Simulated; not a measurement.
# NaCl (001) on SrNbO3(001): work function and capacitance

How does NaCl (001) on SrNbO3(001) act as a gate dielectric or work-function layer?

Program: an electronic-structure code. Level of theory: plane-wave DFT, PBE-D3(BJ), built-in PAW, in the first sound run; inputs show where later runs differ. Results are calculated unless marked as measured.

Report form: the programs' logs are mostly left out.

### 1. Starting point

The cell holds 15 atoms: 3 Sr, 9 O and 3 Nb. Its edges and angles: a = 3.988 Å, b = 3.988 Å, c = 28.114 Å, α = 90.0°, β = 90.0°, γ = 90.0°. Vacuum lies along c.

### 2. The bare metal

The metal alone, strained to the film's lattice, gives the work function from which the change is counted. The dipole correction removes the false field that a one-sided slab makes across the periodic vacuum, so each face gets a flat vacuum level of its own.

input.yaml

```yaml
crystal:
  lattice:
    - [3.98808225, 0.0, 0.0]
    - [0.0, 3.98808225, 0.0]
    - [0.0, 0.0, 28.1142950595]
  atoms:
    - { symbol: Sr, position: [0.0, 0.0, 0.3201218448] }
    - { symbol: O, position: [0.5, 0.5, 0.3201218448] }
    - { symbol: Nb, position: [0.5, 0.5, 0.3920731069] }
    - { symbol: O, position: [0.0, 0.5, 0.3920731069] }
    - { symbol: O, position: [0.5, 0.0, 0.3920731069] }
    - { symbol: Sr, position: [0.0, 0.0, 0.464024369] }
    - { symbol: O, position: [0.5, 0.5, 0.464024369] }
    - { symbol: Nb, position: [0.5, 0.5, 0.535975631] }
    - { symbol: O, position: [0.0, 0.5, 0.535975631] }
    - { symbol: O, position: [0.5, 0.0, 0.535975631] }
    - { symbol: Sr, position: [0.0, 0.0, 0.6079268931] }
    - { symbol: O, position: [0.5, 0.5, 0.6079268931] }
    - { symbol: Nb, position: [0.5, 0.5, 0.6798781552] }
    - { symbol: O, position: [0.0, 0.5, 0.6798781552] }
    - { symbol: O, position: [0.5, 0.0, 0.6798781552] }
kpoints:
  mp_grid: { grid: [8, 8, 1] }
hamiltonian:
  xc: pbe
  dispersion: d3bj
scf:
  occupations: { method: fermi_dirac, width: 0.1 }
  convergence: { dr2_threshold: 1.0e-09 }
efield:
  axis: 3
  dipole_correction: true
  ramp_position: 0.97
  ramp_width: 0.06
relax:
  f_tol: 0.005
  max_steps: 90
  constraints: [{ sites: [0, 1, 2, 3, 4, 5, 6] }]
output:
  write_potential: true
  write_density: true
  volumetric_format: npy
```

Started as:

```console
> dft run input.yaml --threads 4 --pin off --max-ram 8192MiB --backend cpu --events-out ev --progress --plain --runs-dir out
```

Elapsed: 5.1 min, on 4 threads of AMD EPYC (Zen 3), shared host; peak memory 1.2 GiB; 13 min of CPU time.

This run has no spin polarisation although its electron count is odd.

Step by step:

```tsv
step	energy less that of the first step (eV)	largest force component (eV/Å)
1	0.0000	1.7682
2	-0.0788	0.6298
3	-0.0992	0.0825
4	-0.0994	0.0282
5	-0.0994	0.0107
6	-0.0994	0.0015
```

The run keeps the 8 symmetry operations that it works with, so distortions that break them were not tested.

The atoms that moved most (Å):

```tsv
atom	dx	dy	dz	length
Sr11	0.000	0.000	0.130	0.130
Nb13	0.000	0.000	-0.062	0.062
O12	0.000	0.000	0.019	0.019
O14	0.000	0.000	-0.011	0.011
O15	0.000	0.000	-0.011	0.011
Nb8	0.000	0.000	0.009	0.009
```

This step gave:

```yaml
energy_at_zero_smearing: -29417.4657 eV
work_function_upper_face: 2.028 eV
work_function_lower_face: 2.346 eV
dipole_along_the_normal: 0.02795 e·Å
step_between_the_vacuum_levels: -0.3180 eV
```

Running mean over 4.046 and then 2.82 Å of the planar mean; the ramp of the sawtooth is left out. Table of electron's electrostatic potential energy less the Fermi level by z:

```tsv
z (Å)	electron's electrostatic potential energy less the Fermi level (eV)
3.5	2.29
4.0	2.24
4.5	2.16
5.0	2.00
5.5	1.62
6.0	0.847
6.5	-0.204
7.0	-1.36
7.5	-2.71
8.0	-4.33
8.5	-5.94
9.0	-7.22
9.5	-8.32
10.0	-9.27
10.5	-9.93
11.0	-10.2
11.5	-10.2
12.0	-10.3
12.5	-10.2
13.0	-10.2
13.5	-10.1
14.0	-10.0
14.5	-9.98
15.0	-9.98
15.5	-10.0
16.0	-10.1
16.5	-10.1
17.0	-10.1
17.5	-9.94
18.0	-9.40
18.5	-8.45
19.0	-7.32
19.5	-6.02
20.0	-4.42
20.5	-2.68
21.0	-1.23
21.5	-0.0852
22.0	0.898
22.5	1.61
23.0	1.93
23.5	2.01
24.0	2.02
24.5	2.03
25.0	2.03
```

The relaxation took 6 steps and lowered the energy by 0.099 eV; the largest force on the free atoms ends at 0.0015 eV/Å.

The work function of the upper face is 2.03 eV.

### 3. Film on the metal, relaxed, 17 atoms, units 1

System of this step: 1 unit of NaCl (001) on SrNbO3(001). The cell holds 17 atoms: 3 Sr, 9 O, 3 Nb, 1 Na and 1 Cl. Its edges and angles: a = 3.988 Å, b = 3.988 Å, c = 31.579 Å, α = 90.0°, β = 90.0°, γ = 90.0°. Regions: metal, 15 atoms (3 Sr, 9 O and 3 Nb); film, 2 atoms (1 Na and 1 Cl). Vacuum lies along c.

The structure is relaxed first, because levels and dipoles at a surface follow the positions of the outer atoms.

input.yaml, the sections that differ from step 2:

```yaml
crystal:
  lattice:
    - [3.98808225, 0.0, 0.0]
    - [0.0, 3.98808225, 0.0]
    - [0.0, 0.0, 31.5792950595]
  atoms:
    - { symbol: Sr, position: [0.0, 0.0, 0.2849968621] }
    - { symbol: O, position: [0.5, 0.5, 0.2849968621] }
    - { symbol: Nb, position: [0.5, 0.5, 0.3490533589] }
    - { symbol: O, position: [0.0, 0.5, 0.3490533589] }
    - { symbol: O, position: [0.5, 0.0, 0.3490533589] }
    - { symbol: Sr, position: [0.0, 0.0, 0.4131098557] }
    - { symbol: O, position: [0.5, 0.5, 0.4131098557] }
    - { symbol: Nb, position: [0.5, 0.5, 0.4771663524] }
    - { symbol: O, position: [0.0, 0.5, 0.4771663524] }
    - { symbol: O, position: [0.5, 0.0, 0.4771663524] }
    - { symbol: Sr, position: [0.0, 0.0, 0.5412228492] }
    - { symbol: O, position: [0.5, 0.5, 0.5412228492] }
    - { symbol: Nb, position: [0.5, 0.5, 0.605279346] }
    - { symbol: O, position: [0.0, 0.5, 0.605279346] }
    - { symbol: O, position: [0.5, 0.0, 0.605279346] }
    - { symbol: Na, position: [0.5, 0.5, 0.7150031379] }
    - { symbol: Cl, position: [0.0, 0.0, 0.7150031379] }
# kpoints, hamiltonian, scf, efield, relax, output: as in step 2
```

Run time: 6.6 min. Hardware: 4 threads; peak memory 1.5 GiB.

Relaxation path:

```tsv
step	energy less that of the first step (eV)	largest force component (eV/Å)
1	0.0000	1.8440
2	-0.1149	0.6012
3	-0.1486	0.0636
4	-0.1542	0.0565
5	-0.1552	0.0278
6	-0.1553	0.0092
7	-0.1553	0.0038
```

Forces are held to the 8 operations that the run works with; a distortion that breaks them can't arise in this run.

The atoms that moved most (Å):

```tsv
atom	dx	dy	dz	length
Na16	0.000	0.000	0.540	0.540
Cl17	0.000	0.000	0.486	0.486
Sr11	0.000	0.000	0.141	0.141
Nb13	0.000	0.000	-0.064	0.064
O15	0.000	0.000	-0.018	0.018
O14	0.000	0.000	-0.018	0.018
O12	0.000	0.000	0.017	0.017
Nb8	0.000	0.000	0.009	0.009
```

This step gave:

```yaml
energy_at_zero_smearing: -31986.9879 eV
work_function_upper_face: 2.202 eV
work_function_lower_face: 2.344 eV
dipole_along_the_normal: 0.01253 e·Å
step_between_the_vacuum_levels: -0.1423 eV
```

Running mean over 4.046 and then 2.82 Å of the planar mean; the ramp of the sawtooth is left out. The electron's electrostatic potential energy less the Fermi level by z:

z (Å), electron's electrostatic potential energy less the Fermi level (eV) and a bar from the least value:
```
        4        2.2 ##############################
        5        2.0 #############################
        6        0.8 ###########################
        7       -1.4 #####################
        8       -4.3 ##############
        9       -7.2 #######
       10       -9.3 ##
       11      -10.2 
       12      -10.3 
       13      -10.2 
       14      -10.0 #
       15       -9.9 #
       16      -10.0 #
       17      -10.1 
       18       -9.4 ##
       19       -7.3 #######
       20       -4.9 #############
       21       -2.9 ##################
       22       -2.1 ####################
       23       -1.7 #####################
       24       -1.2 ######################
       25        0.1 #########################
       26        1.4 ############################
       27        2.1 ##############################
       28        2.2 ##############################
```

The relaxation took 7 steps and lowered the energy by 0.16 eV; the largest force on the free atoms ends at 0.0038 eV/Å.

The work function is now 2.20 eV, +0.17 eV from the bare metal.

### 4. Single point, 17 atoms, units 1, field 0.1 V/Å

A sawtooth potential applies the field, turning back in the middle of the vacuum. With the dipole correction the typed value is the field outside the slab. The induced dipole is small, so the SCF threshold is tight.

input.yaml

```yaml
crystal:
  lattice:
    - [3.98808225, 0.0, 0.0]
    - [0.0, 3.98808225, 0.0]
    - [0.0, 0.0, 31.5792950595]
  atoms:
    - { symbol: Sr, position: [0.0, 0.0, 0.2849968621] }
    - { symbol: O, position: [0.5, 0.5, 0.2849968621] }
    - { symbol: Nb, position: [0.5, 0.5, 0.3490533589] }
    - { symbol: O, position: [0.0, 0.5, 0.3490533589] }
    - { symbol: O, position: [0.5, 0.0, 0.3490533589] }
    - { symbol: Sr, position: [0.0, 0.0, 0.4131098557] }
    - { symbol: O, position: [0.5, 0.5, 0.4131098557] }
    - { symbol: Nb, position: [0.5, 0.5, 0.4774542524] }
    - { symbol: O, position: [0.0, 0.5, 0.4772276921] }
    - { symbol: O, position: [0.5, 0.0, 0.4772276921] }
    - { symbol: Sr, position: [0.0, 0.0, 0.5456828603] }
    - { symbol: O, position: [0.5, 0.5, 0.5417472521] }
    - { symbol: Nb, position: [0.5, 0.5, 0.6032532602] }
    - { symbol: O, position: [0.0, 0.5, 0.6047030923] }
    - { symbol: O, position: [0.5, 0.0, 0.6047030923] }
    - { symbol: Na, position: [0.5, 0.5, 0.7321022409] }
    - { symbol: Cl, position: [0.0, 0.0, 0.7303864653] }
kpoints:
  mp_grid: { grid: [8, 8, 1] }
hamiltonian:
  xc: pbe
  dispersion: d3bj
scf:
  occupations: { method: fermi_dirac, width: 0.1 }
  convergence: { dr2_threshold: 1.0e-10 }
efield:
  axis: 3
  dipole_correction: true
  ramp_position: 0.97
  ramp_width: 0.06
  amplitude: 0.1
output:
  write_potential: true
  write_density: true
  volumetric_format: npy
```

Elapsed: 2.2 min, on 4 threads; peak memory 1.6 GiB; 7.4 min of CPU time.

Numbers from this step:

| Property | Result |
| --- | --- |
| energy at zero smearing | -31986.9960 eV |
| dipole along the normal | 0.1750 e·Å |

The dipole is 0.175 e·Å.

### 5. Single point, 17 atoms, units 1, field -0.1 V/Å

input.yaml: that of step 4 with these lines changed.

```diff
@@ -36,3 +36,3 @@
   ramp_width: 0.06
-  amplitude: 0.1
+  amplitude: -0.1
 output:
```

Wall time 2.5 min (4 threads); peak memory 1.6 GiB; 7.6 min of CPU time.

Numbers from this step:

| Quantity | Value |
| --- | --- |
| energy at zero smearing | -31986.9917 eV |
| dipole along the normal | -0.1524 e·Å |

The dipole is -0.152 e·Å.

### 6. Relaxing in the field, 17 atoms, units 1, field 0.1 V/Å

Now the atoms may follow the field. A weak field makes forces of meV/Å to tens of meV/Å, so the force tolerance is set well below the usual one.

input.yaml: that of step 5 with these lines changed.

```diff
@@ -36,3 +36,7 @@
   ramp_width: 0.06
-  amplitude: -0.1
+  amplitude: 0.1
+relax:
+  f_tol: 0.001
+  max_steps: 60
+  constraints: [{ sites: [0, 1, 2, 3, 4, 5, 6] }]
 output:
```

Wall time 6.1 min (4 threads); peak memory 1.5 GiB.

Step by step:

```tsv
step	energy less that of the first step (eV)	largest force component (eV/Å)
1	0.0000	0.0324
2	-0.0004	0.0113
3	-0.0005	0.0046
4	-0.0005	0.0015
5	-0.0005	0.0004
```

The run keeps the 8 symmetry operations that it works with, so distortions that break them were not tested.

The atoms that moved most (Å):

```tsv
atom	dx	dy	dz	length
Cl17	0.000	0.000	-0.022	0.022
Na16	0.000	0.000	0.010	0.010
```

The relaxed structure:

```xyz
17
Lattice="3.9881 0.0000 0.0000 0.0000 3.9881 0.0000 0.0000 0.0000 31.5793" Properties=species:S:1:pos:R:3
Sr    0.0000    0.0000    9.0000
O     1.9940    1.9940    9.0000
Nb    1.9940    1.9940   11.0229
O     0.0000    1.9940   11.0229
O     1.9940    0.0000   11.0229
Sr    0.0000    0.0000   13.0457
O     1.9940    1.9940   13.0457
Nb    1.9940    1.9940   15.0777
O     0.0000    1.9940   15.0707
O     1.9940    0.0000   15.0707
Sr    0.0000    0.0000   17.2323
O     1.9940    1.9940   17.1082
Nb    1.9940    1.9940   19.0498
O     0.0000    1.9940   19.0951
O     1.9940    0.0000   19.0951
Na    1.9940    1.9940   23.1295
Cl    0.0000    0.0000   23.0434
```

This step gave:

```
energy at zero smearing : -31986.9987 eV
dipole along the normal : 0.1854 e·Å
```

The relaxation took 5 steps and lowered the energy by 5.1e-4 eV; the largest force on the free atoms ends at 3.6e-4 eV/Å.

The dipole is 0.185 e·Å.

### 7. Relaxing in the field, 17 atoms, units 1, field -0.1 V/Å

The opposite sign, again from the field-free geometry; the difference of the two cancels what relaxes without a field.

input.yaml: that of step 6 with these lines changed.

```diff
@@ -36,3 +36,3 @@
   ramp_width: 0.06
-  amplitude: 0.1
+  amplitude: -0.1
 relax:
```

Wall time 4.5 min (4 threads); peak memory 1.5 GiB; 17 min of CPU time.

The steps of the relaxation:

```tsv
step	energy less that of the first step (eV)	largest force component (eV/Å)
1	0.0000	0.0275
2	-0.0004	0.0089
3	-0.0004	0.0038
4	-0.0004	0.0019
5	-0.0004	0.0003
```

The run keeps the 8 symmetry operations that it works with, so distortions that break them were not tested.

The atoms that moved most (Å):

```tsv
atom	dx	dy	dz	length
Cl17	0.000	0.000	0.022	0.022
Na16	0.000	0.000	-0.009	0.009
```

The relaxed structure:

```cif
data_structure
_symmetry_space_group_name_H-M 'P 1'
_symmetry_Int_Tables_number 1
_cell_length_a 3.9881
_cell_length_b 3.9881
_cell_length_c 31.5793
_cell_angle_alpha 90.000
_cell_angle_beta 90.000
_cell_angle_gamma 90.000
_cell_volume 502.26
loop_
_atom_site_label
_atom_site_type_symbol
_atom_site_fract_x
_atom_site_fract_y
_atom_site_fract_z
_atom_site_occupancy
Sr1 Sr 0.00000 0.00000 0.28500 1
O2 O 0.50000 0.50000 0.28500 1
Nb3 Nb 0.50000 0.50000 0.34905 1
O4 O 0.00000 0.50000 0.34905 1
O5 O 0.50000 0.00000 0.34905 1
Sr6 Sr 0.00000 0.00000 0.41311 1
O7 O 0.50000 0.50000 0.41311 1
Nb8 Nb 0.50000 0.50000 0.47745 1
O9 O 0.00000 0.50000 0.47723 1
O10 O 0.50000 0.00000 0.47723 1
Sr11 Sr 0.00000 0.00000 0.54567 1
O12 O 0.50000 0.50000 0.54175 1
Nb13 Nb 0.50000 0.50000 0.60327 1
O14 O 0.00000 0.50000 0.60474 1
O15 O 0.50000 0.00000 0.60474 1
Na16 Na 0.50000 0.50000 0.73183 1
Cl17 Cl 0.00000 0.00000 0.73108 1
```

This step gave:

```
energy at zero smearing : -31986.9945 eV
dipole along the normal : -0.1603 e·Å
```

The relaxation took 5 steps and lowered the energy by 4.1e-4 eV; the largest force on the free atoms ends at 3.3e-4 eV/Å.

The dipole is -0.160 e·Å.

(Part 1 of 3 ends here.)

[Logs are printed without paths, hosts, clocks, repeated set-up lines and the standing remarks that a program may print on its own settings, such as how far it seeks lower states.]

[Hosts, paths, dates, database ids (printed as entryN), source tags and the programs' standing remarks are cut or masked in the printed files.]

[Maps of the electrostatic potential energy from the program leave out the sawtooth potential of an applied field or a dipole correction, so their vacuum need not be flat; planar profiles and work functions include it.]
